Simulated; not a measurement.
# Gaps and forces of random alloy of the zinc-blende GaP-GaAs line, x = 0.25 (64 atoms) up the ladder of functionals, part 2 of 3

Wanted: a ladder of functionals for random alloy of the zinc-blende GaP-GaAs line, x = 0.25 (64 atoms) at one geometry.

Kohn-Sham DFT, PBE, PAW (set soft_2), plane waves.

The cell: 32 Ga, 24 P and 8 As. The host structure and its lattice constant were typed by rule, without a check against the phase diagram. The Brillouin zone is sampled at Γ only, in a cell whose shortest periodic width is 11 Å.

So far. Step 3 (Functional HSE06): Forces differ from the reference by 13 meV/Å r.m.s., 3.9 % of their size; the pressure by -1.9 GPa and the gap by +0.98 eV. It took 5.6 min and 23 cycles; the reference's time can't be set against it, since the two runs asked for unlike analyses.

### Step 4. Functional r2SCAN (500 eV)

The meta-GGA r2SCAN uses the kinetic energy density as well as the density and its gradient. Besides, the cutoff goes from 420 to 500 eV.

This step: Kohn-Sham DFT, r2SCAN, PAW (set soft_2), plane waves.

File input.yaml:

```yaml
crystal:
  lattice:
    - [11.14, 0.0, 0.0]
    - [0.0, 11.14, 0.0]
    - [0.0, 0.0, 11.14]
  atoms:
    [... the 64 atom lines of step 2 ...]
kpoints:
  mp_grid: { grid: [1, 1, 1] }
hamiltonian:
  xc: r2scan
scf:
  occupations: { method: fermi_dirac, width: 0.025 }
output:
  forces: true
  stress: true
  populations: true
  dos:
    method: { smearing: { sigma: 0.08 } }
    de: 0.1
    projected: { site_lists: { As: [As], Ga: [Ga], P: [P] } }
  eigenvalues: true
```

Started as:

```sh
$ dft run input.yaml --threads 4 --pin off --max-ram 8192MiB --backend cpu --events-out ev --progress --plain --runs-dir out
```

Numbers of over 12 decimals in the logs are rounded to 6 here.

Output:

```text
[...]
Crystal: 64 atoms, lattice volume = 1382.470 Å³
Basis set: ecut = 500 eV, 35033 PW (Γ), exchange–correlation on 360×360×360 points (64 copies of the dense FFT grid, shifted against one another)
Bands: 394, of which v1, the nominal top of the filled ones, is band 328 counted from 1 (327 counted from 0)
Symmetry: 1 space group operations
[...]
k-points: 1
[...]
SCF iter   1: F=—  HF=-178450.903656 eV  |F-HF|=—  |Δ(HF+E_count)|=         —  Δρ=9.25e-3  dr2=5.14e-1  dr2_τ=2.06e-1  ethr=1.77e-3  ⟨swp⟩=7.0  Hψ=1482  notcnv=0  defer=16
[...]
SCF iter   8: F=—  HF=-178451.261431 eV  |F-HF|=—  |Δ(HF+E_count)|=   5.91e-7  Δρ=3.82e-6  dr2=3.90e-7  dr2_τ=3.96e-9  ethr=3.30e-10  ⟨swp⟩=2.0  Hψ=624  notcnv=0  defer=55
SCF iter   9: F=-178451.261431 eV  HF=-178451.261431 eV  |F-HF|=2.53e-8  |Δ(HF+E_count)|=   7.48e-8  Δρ=1.53e-6  dr2=3.17e-8  dr2_τ=6.06e-10  ethr=1.52e-11  ⟨swp⟩=15.0  Hψ=2566  notcnv=0
SCF 1 converged in 9 iterations: F = -178451.261431 eV  dr2 = 3.17e-8
[...]
SCF converged after 9 iterations
Free energy (F): -178451.261431 eV
[...]
Internal energy: -178451.261431 eV  (E = F + TS)
E sigma→0 (E₀):  -178451.261431 eV
Fermi energy:    7.612938 eV
[...]
Σ components = -178451.261431   (vs F -178451.261431, Δ=0.00e0)
--- Forces (eV/Å), atoms counted from 1 ---
  atom   1  Ga    -0.89880123     0.60401417     0.37048159
  atom   2  P      0.40391808    -0.16518906     0.40462686
  atom   3  Ga    -0.39906914     0.23689636    -0.28801691
  atom   4  P      0.07541335    -0.14533998     0.48222952
[...]
atom  64  P     -0.01228368    -0.09599247    -0.01876368
  max |Σ_I F_I| component: 8.64e-6 eV/Å
--- Stress (GPa, compression-positive) ---
       -2.249176       0.080487      -0.090942
        0.080487      -2.230318       0.123854
       -0.090942       0.123854      -2.232614
  P = ⅓ Tr σ = -2.2374 GPa (-22.374 kbar)
--- Band table (eV) ---
[...]
--- Löwdin populations: 64 sites ---
  site symbol       q [e]
     0     Ga     12.8939
     1      P      5.0561
     2     Ga     12.8976
[...]
63      P      5.0621
  spilling = 0.002357 (of n_electrons = 656.000000)
```

Run time: 58 s. Hardware: 4 threads of AMD EPYC 7B13 (Zen 3), shared host; peak memory 4.3 GiB; 3.5 min of CPU time.

Forces differ from the reference by 12 meV/Å r.m.s., 3.5 % of their size; the pressure by -2.5 GPa and the gap by +0.51 eV. It took 58 s and 9 cycles; the reference's time can't be set against it, since the two runs asked for unlike analyses.

### Step 5. Functional LDA

LDA has no gradient correction and tends to overbind.

This step: Kohn-Sham DFT, LDA, PAW (set soft_2), plane waves.

Edit input.yaml of step 4 so:

```diff
@@ -10,3 +10,3 @@
 hamiltonian:
-  xc: r2scan
+  xc: lda
 scf:
```

Output:

```text
[...]
Crystal: 64 atoms, lattice volume = 1382.470 Å³
Basis set: ecut = 420 eV, 27081 PW (Γ)
Bands: 394, of which v1, the nominal top of the filled ones, is band 328 counted from 1 (327 counted from 0)
Symmetry: 1 space group operations
[...]
k-points: 1
[...]
SCF iter   1: F=—  HF=-174252.574811 eV  |F-HF|=—  |Δ(HF+E_count)|=         —  Δρ=4.40e-3  dr2=2.07e-1  ethr=1.77e-3  ⟨swp⟩=7.0  Hψ=1753  notcnv=0
[...]
SCF iter   7: F=—  HF=-174252.487435 eV  |F-HF|=—  |Δ(HF+E_count)|=   4.60e-8  Δρ=5.53e-6  dr2=9.26e-7  ethr=1.19e-9  ⟨swp⟩=3.0  Hψ=670  notcnv=0  defer=55
SCF iter   8: F=-174252.487434 eV  HF=-174252.487434 eV  |F-HF|=7.63e-9  |Δ(HF+E_count)|=   1.40e-7  Δρ=1.76e-6  dr2=5.46e-8  ethr=1.52e-11  ⟨swp⟩=13.0  Hψ=2883  notcnv=0
SCF 1 converged in 8 iterations: F = -174252.487434 eV  dr2 = 5.46e-8
[...]
SCF converged after 8 iterations
Free energy (F): -174252.487434 eV
[...]
Internal energy: -174252.487434 eV  (E = F + TS)
E sigma→0 (E₀):  -174252.487434 eV
Entropy (-TS):   -0.000000 eV (-0.000 meV/atom)
Fermi energy:    7.203113 eV
[...]
Σ components = -174252.487434   (vs F -174252.487434, Δ=0.00e0)
--- Forces (eV/Å), atoms counted from 1 ---
  atom   1  Ga    -0.83949849     0.56594492     0.34659934
  atom   2  P      0.37294050    -0.15568456     0.37414743
  atom   3  Ga    -0.37397690     0.22153413    -0.26927269
  atom   4  P      0.07318620    -0.13018540     0.44422564
[...]
atom  64  P     -0.01401098    -0.09072173    -0.01566515
  max |Σ_I F_I| component: 2.70e-5 eV/Å
--- Stress (GPa, compression-positive) ---
       -4.667878       0.071545      -0.081170
        0.071545      -4.650844       0.111783
       -0.081170       0.111783      -4.653374
  P = ⅓ Tr σ = -4.6574 GPa (-46.574 kbar)
--- Band table (eV) ---
[...]
--- Löwdin populations: 64 sites ---
  site symbol       q [e]
     0     Ga     12.9593
     1      P      4.9934
     2     Ga     12.9657
[...]
63      P      5.0003
  spilling = 0.002121 (of n_electrons = 656.000000)
```

Wall time 22 s (4 threads); peak memory 1.8 GiB; 77 s of CPU time.

Forces differ from the reference by 31 meV/Å r.m.s., 9.0 % of their size; the pressure by -4.9 GPa and the gap by -0.23 eV.

### Step 6. Functional PBE0

PBE0 mixes in a quarter of exact exchange at all ranges.

This step: Kohn-Sham DFT, PBE0, PAW (set soft_2), plane waves.

Edit input.yaml of step 5 so:

```diff
@@ -10,3 +10,3 @@
 hamiltonian:
-  xc: lda
+  xc: pbe0
 scf:
```

Output:

```text
[...]
Crystal: 64 atoms, lattice volume = 1382.470 Å³
Basis set: ecut = 420 eV, 27081 PW (Γ), exchange–correlation on 150×150×150 points (8 copies of the dense FFT grid, shifted against one another)
Bands: 394, of which v1, the nominal top of the filled ones, is band 328 counted from 1 (327 counted from 0)
Symmetry: 1 space group operations
[...]
k-points: 1
[...]
SCF iter   1: F=—  HF=-178061.802848 eV  |F-HF|=—  |Δ(HF+E_count)|=         —  Δρ=1.55e-3  dr2=2.12e-2  ethr=1.77e-3  ⟨swp⟩=12.0  Hψ=1635  notcnv=0
[...]
SCF iter   5: F=-178061.817611 eV  HF=-178061.817674 eV  |F-HF|=6.33e-5  |Δ(HF+E_count)|=   1.93e-5  Δρ=6.88e-5  dr2=1.19e-4  ethr=1.42e-8  ⟨swp⟩=6.0  Hψ=1635  notcnv=0  defer=8
[...]
SCF 1 stopped early in 5 iterations: F = -178061.817611 eV  dr2 = 1.19e-4
[...]
Frozen-core exchange: fock
SCF iter   1: F=—  HF=-178106.886222 eV  |F-HF|=—  |Δ(HF+E_count)|=         —  Δρ=1.19e-2  dr2=7.80e-1  ethr=1.81e-7  ⟨swp⟩=18.0  Hψ=2410  notcnv=0
[...]
SCF iter   7: F=—  HF=-178106.828087 eV  |F-HF|=—  |Δ(HF+E_count)|=   1.14e-2  Δρ=2.82e-4  dr2=5.44e-4  ethr=4.21e-9  ⟨swp⟩=6.0  Hψ=1702  notcnv=0  defer=4
SCF iter   8: F=-178106.827768 eV  HF=-178106.827777 eV  |F-HF|=8.86e-6  |Δ(HF+E_count)|=   3.10e-4  Δρ=3.10e-5  dr2=3.04e-5  ethr=4.21e-9  ⟨swp⟩=4.0  Hψ=1325  notcnv=0
SCF 2 stopped early in 8 iterations: F = -178106.827768 eV  dr2 = 3.04e-5
[...]
hybrid outer 1: dexx = +4.049e-1 eV, tail = 1.05e-3 eV
Frozen-core exchange: fock
SCF iter   1: F=—  HF=-178106.823187 eV  |F-HF|=—  |Δ(HF+E_count)|=         —  Δρ=5.61e-5  dr2=7.56e-5  ethr=7.97e-7  ⟨swp⟩=14.0  Hψ=987  notcnv=0
[...]
SCF iter   7: F=—  HF=-178106.823236 eV  |F-HF|=—  |Δ(HF+E_count)|=   1.48e-7  Δρ=9.27e-7  dr2=4.38e-8  ethr=2.85e-12 (applied; sched 1.00e-12)  ⟨swp⟩=11.0  Hψ=943  notcnv=0
SCF iter   8: F=-178106.823236 eV  HF=-178106.823236 eV  |F-HF|=6.98e-10  |Δ(HF+E_count)|=   9.92e-9  Δρ=2.22e-7  dr2=2.40e-9  ethr=2.84e-12 (applied; sched 1.00e-12)  ⟨swp⟩=5.0  Hψ=808  notcnv=0
SCF 3 converged in 8 iterations: F = -178106.823236 eV  dr2 = 2.40e-9
[...]
Frozen-core exchange: fock
SCF iter   1: F=—  HF=-178106.823234 eV  |F-HF|=—  |Δ(HF+E_count)|=         —  Δρ=1.55e-6  dr2=3.14e-8  ethr=3.87e-10  ⟨swp⟩=10.0  Hψ=2004  notcnv=0
[...]
SCF iter   2: F=-178106.823234 eV  HF=-178106.823234 eV  |F-HF|=6.40e-10  |Δ(HF+E_count)|=   9.52e-9  Δρ=3.03e-7  dr2=6.98e-9  ethr=6.17e-12 (applied; sched 1.00e-12)  ⟨swp⟩=3.0  Hψ=861  notcnv=0
SCF 4 converged in 2 iterations: F = -178106.823234 eV  dr2 = 6.98e-9
[...]
Free energy (F): -178106.823234 eV
Frozen-core exchange: fock
[...]
Internal energy: -178106.823234 eV  (E = F + TS)
E sigma→0 (E₀):  -178106.823234 eV
Fermi energy:    7.593264 eV
[...]
Σ components = -178106.823234   (vs F -178106.823234, Δ=-2.91e-11)
--- Forces (eV/Å), atoms counted from 1 ---
  atom   1  Ga    -0.93629093     0.62760731     0.38404228
  atom   2  P      0.42283846    -0.17316934     0.42024701
  atom   3  Ga    -0.41443273     0.24670491    -0.30008242
  atom   4  P      0.07392418    -0.14920085     0.50276742
[...]
atom  64  P     -0.01330617    -0.09765136    -0.01875307
  max |Σ_I F_I| component: 1.37e-4 eV/Å
--- Stress (GPa, compression-positive) ---
       -1.919813       0.087722      -0.098949
        0.087722      -1.897883       0.133517
       -0.098949       0.133517      -1.901087
  P = ⅓ Tr σ = -1.9063 GPa (-19.063 kbar)
--- Band table (eV) ---
[...]
--- Löwdin populations: 64 sites ---
  site symbol       q [e]
     0     Ga     12.8775
     1      P      5.0799
     2     Ga     12.8758
[...]
63      P      5.0852
  spilling = 0.002254 (of n_electrons = 656.000000)
```

It took 6 min on 4 threads; peak memory 4.4 GiB.

Forces differ from the reference by 14 meV/Å r.m.s., 4.2 % of their size; the pressure by -2.2 GPa and the gap by +1.7 eV. It took 6 min and 23 cycles; the reference's time can't be set against it, since the two runs asked for unlike analyses.

### Step 7. Functional PBEsol

PBEsol restores the gradient expansion of exchange for slowly varying densities and usually gives shorter bonds in solids than PBE.

This step: Kohn-Sham DFT, PBEsol, PAW (set soft_2), plane waves.

Edit input.yaml of step 6 so:

```diff
@@ -10,3 +10,3 @@
 hamiltonian:
-  xc: pbe0
+  xc: pbesol
 scf:
```

Output:

```text
[...]
Crystal: 64 atoms, lattice volume = 1382.470 Å³
Basis set: ecut = 420 eV, 27081 PW (Γ), exchange–correlation on 150×150×150 points (8 copies of the dense FFT grid, shifted against one another)
Bands: 394, of which v1, the nominal top of the filled ones, is band 328 counted from 1 (327 counted from 0)
Symmetry: 1 space group operations
[...]
k-points: 1
[...]
SCF iter   1: F=—  HF=-176065.113793 eV  |F-HF|=—  |Δ(HF+E_count)|=         —  Δρ=1.95e-3  dr2=9.37e-2  ethr=1.77e-3  ⟨swp⟩=7.0  Hψ=1593  notcnv=0
[...]
SCF iter   7: F=—  HF=-176065.022116 eV  |F-HF|=—  |Δ(HF+E_count)|=   3.01e-6  Δρ=6.13e-6  dr2=4.30e-7  ethr=4.06e-10  ⟨swp⟩=2.0  Hψ=667  notcnv=0  defer=55
SCF iter   8: F=-176065.022116 eV  HF=-176065.022116 eV  |F-HF|=3.10e-8  |Δ(HF+E_count)|=   1.60e-7  Δρ=1.72e-6  dr2=3.67e-8  ethr=1.52e-11  ⟨swp⟩=15.0  Hψ=2491  notcnv=0
SCF 1 converged in 8 iterations: F = -176065.022116 eV  dr2 = 3.67e-8
[...]
SCF converged after 8 iterations
Free energy (F): -176065.022116 eV
[...]
Internal energy: -176065.022116 eV  (E = F + TS)
E sigma→0 (E₀):  -176065.022116 eV
Fermi energy:    7.435818 eV
[...]
Σ components = -176065.022116   (vs F -176065.022116, Δ=0.00e0)
--- Forces (eV/Å), atoms counted from 1 ---
  atom   1  Ga    -0.87571562     0.58898005     0.36431533
  atom   2  P      0.38598264    -0.15928289     0.38049440
  atom   3  Ga    -0.38013617     0.22628620    -0.27639743
  atom   4  P      0.06866567    -0.13122027     0.45355325
[...]
atom  64  P     -0.01761603    -0.08629136    -0.01298177
  max |Σ_I F_I| component: 6.58e-6 eV/Å
--- Stress (GPa, compression-positive) ---
       -2.617331       0.081126      -0.092162
        0.081126      -2.599069       0.125140
       -0.092162       0.125141      -2.601533
  P = ⅓ Tr σ = -2.6060 GPa (-26.060 kbar)
--- Band table (eV) ---
[...]
--- Löwdin populations: 64 sites ---
  site symbol       q [e]
     0     Ga     12.9435
     1      P      5.0123
     2     Ga     12.9466
[...]
63      P      5.0187
  spilling = 0.002117 (of n_electrons = 656.000000)
```

Elapsed: 26 s, on 4 threads; peak memory 1.9 GiB.

Forces differ from the reference by 16 meV/Å r.m.s., 4.8 % of their size; the pressure by -2.9 GPa and the gap by -0.081 eV.

### Step 8. Functional B3LYP

B3LYP mixes in a fifth of exact exchange at all ranges, with LYP correlation.

This step: Kohn-Sham DFT, B3LYP, PAW (set soft_2), plane waves.

Edit input.yaml of step 7 so:

```diff
@@ -10,3 +10,3 @@
 hamiltonian:
-  xc: pbesol
+  xc: b3lyp
 scf:
```

Output:

```text
[...]
Crystal: 64 atoms, lattice volume = 1382.470 Å³
Basis set: ecut = 420 eV, 27081 PW (Γ), exchange–correlation on 150×150×150 points (8 copies of the dense FFT grid, shifted against one another)
Bands: 394, of which v1, the nominal top of the filled ones, is band 328 counted from 1 (327 counted from 0)
Symmetry: 1 space group operations
[...]
k-points: 1
[...]
SCF iter   1: F=—  HF=-178463.712546 eV  |F-HF|=—  |Δ(HF+E_count)|=         —  Δρ=5.50e-3  dr2=6.13e-1  ethr=1.77e-3  ⟨swp⟩=19.0  Hψ=1918  notcnv=0
[...]
SCF iter   6: F=-178463.481196 eV  HF=-178463.481213 eV  |F-HF|=1.61e-5  |Δ(HF+E_count)|=   1.81e-4  Δρ=7.44e-5  dr2=6.19e-5  ethr=9.35e-9  ⟨swp⟩=6.0  Hψ=1913  notcnv=0  defer=8
SCF 1 stopped early in 6 iterations: F = -178463.481196 eV  dr2 = 6.19e-5
[...]
Frozen-core exchange: fock
SCF iter   1: F=—  HF=-178525.559302 eV  |F-HF|=—  |Δ(HF+E_count)|=         —  Δρ=9.89e-3  dr2=5.28e-1  ethr=9.44e-8  ⟨swp⟩=20.0  Hψ=2524  notcnv=2
[...]
SCF iter   7: F=—  HF=-178525.490380 eV  |F-HF|=—  |Δ(HF+E_count)|=   5.39e-3  Δρ=1.84e-4  dr2=2.62e-4  ethr=1.10e-8  ⟨swp⟩=9.0  Hψ=1532  notcnv=0  defer=1
SCF iter   8: F=-178525.490237 eV  HF=-178525.490241 eV  |F-HF|=3.96e-6  |Δ(HF+E_count)|=   1.38e-4  Δρ=2.58e-5  dr2=1.20e-5  ethr=1.10e-8  ⟨swp⟩=4.0  Hψ=1172  notcnv=0
SCF 2 stopped early in 8 iterations: F = -178525.490237 eV  dr2 = 1.20e-5
[...]
hybrid outer 1: dexx = +2.204e-1 eV, tail = 4.52e-4 eV
Frozen-core exchange: fock
SCF iter   1: F=—  HF=-178525.488070 eV  |F-HF|=—  |Δ(HF+E_count)|=         —  Δρ=3.98e-5  dr2=3.68e-5  ethr=3.44e-7  ⟨swp⟩=18.0  Hψ=1020  notcnv=0
[...]
SCF iter   6: F=—  HF=-178525.488087 eV  |F-HF|=—  |Δ(HF+E_count)|=   4.48e-7  Δρ=1.63e-6  dr2=1.11e-7  ethr=1.43e-11  ⟨swp⟩=6.0  Hψ=1224  notcnv=0  defer=9
SCF iter   7: F=-178525.488087 eV  HF=-178525.488087 eV  |F-HF|=2.68e-9  |Δ(HF+E_count)|=   2.41e-8  Δρ=3.47e-7  dr2=5.87e-9  ethr=1.43e-11  ⟨swp⟩=4.0  Hψ=815  notcnv=0  defer=8
SCF 3 converged in 7 iterations: F = -178525.488087 eV  dr2 = 5.87e-9
[...]
Frozen-core exchange: fock
SCF iter   1: F=—  HF=-178525.488086 eV  |F-HF|=—  |Δ(HF+E_count)|=         —  Δρ=9.41e-7  dr2=8.85e-9  ethr=1.19e-10  ⟨swp⟩=20.0  Hψ=1241  notcnv=8
[...]
SCF iter   2: F=-178525.488086 eV  HF=-178525.488086 eV  |F-HF|=1.57e-9  |Δ(HF+E_count)|=  1.16e-10  Δρ=3.31e-7  dr2=3.52e-9  ethr=2.74e-12 (applied; sched 1.18e-12)  ⟨swp⟩=5.0  Hψ=1039  notcnv=0
SCF 4 converged in 2 iterations: F = -178525.488086 eV  dr2 = 3.52e-9
[...]
Free energy (F): -178525.488086 eV
Frozen-core exchange: fock
[...]
Internal energy: -178525.488086 eV  (E = F + TS)
E sigma→0 (E₀):  -178525.488086 eV
Fermi energy:    7.719011 eV
[...]
Σ components = -178525.488086   (vs F -178525.488086, Δ=0.00e0)
--- Forces (eV/Å), atoms counted from 1 ---
  atom   1  Ga    -0.94014197     0.63082200     0.38760196
  atom   2  P      0.42369596    -0.17046800     0.42410908
  atom   3  Ga    -0.41518987     0.24702015    -0.30213369
  atom   4  P      0.07728457    -0.15266167     0.50277467
[...]
atom  64  P     -0.01620946    -0.09741923    -0.02041931
  max |Σ_I F_I| component: 1.11e-4 eV/Å
--- Stress (GPa, compression-positive) ---
        1.195849       0.085880      -0.097783
        0.085880       1.215549       0.132224
       -0.097783       0.132224       1.213510
  P = ⅓ Tr σ = 1.2083 GPa (12.083 kbar)
--- Band table (eV) ---
[...]
--- Löwdin populations: 64 sites ---
  site symbol       q [e]
     0     Ga     12.8798
     1      P      5.0729
     2     Ga     12.8804
[...]
63      P      5.0793
  spilling = 0.002378 (of n_electrons = 656.000000)
```

Elapsed: 5.9 min, on 4 threads; peak memory 4.3 GiB; 22 min of CPU time.

Forces differ from the reference by 16 meV/Å r.m.s., 4.6 % of their size; the pressure by +0.93 GPa and the gap by +1.2 eV. It took 5.9 min and 23 cycles; the reference's time can't be set against it, since the two runs asked for unlike analyses.

### Step 9. The ladder side by side

Differences are against the plane-wave reference (Kohn-Sham DFT, PBE, PAW (set soft_2), plane waves), whose r.m.s. force component is 0.340 eV/Å. Times are for 4 threads of AMD EPYC 7B13 (Zen 3), shared host. The reference's time includes grids, which some other runs skip.

```csv
run,"Δ force, r.m.s. (meV/Å)",share of r.m.s. force (%),Δ pressure (GPa),Δ gap (eV),cycles,time,host memory (GiB)
reference,-,-,-,-,9,29 s,1.9
functional HSE06,13.3,3.91,-1.94,0.976,23,5.6 min,4.4
functional r2SCAN (500 eV),12.0,3.53,-2.51,0.507,9,58 s,4.3
functional LDA,30.6,8.99,-4.93,-0.228,8,22 s,1.8
functional PBE0,14.3,4.21,-2.18,1.65,23,6 min,4.4
functional PBEsol,16.5,4.84,-2.88,-0.0813,8,26 s,1.9
functional B3LYP,15.7,4.61,0.933,1.18,23,5.9 min,4.3
```

(Part 2 of 3 ends here.)

[Logs are printed without paths, hosts, clocks, repeated set-up lines and the standing remarks that a program may print on its own settings, such as how far it seeks lower states.]

[Hosts, paths, dates, database ids (printed as entryN), source tags and the programs' standing remarks are cut or masked in the printed files.]
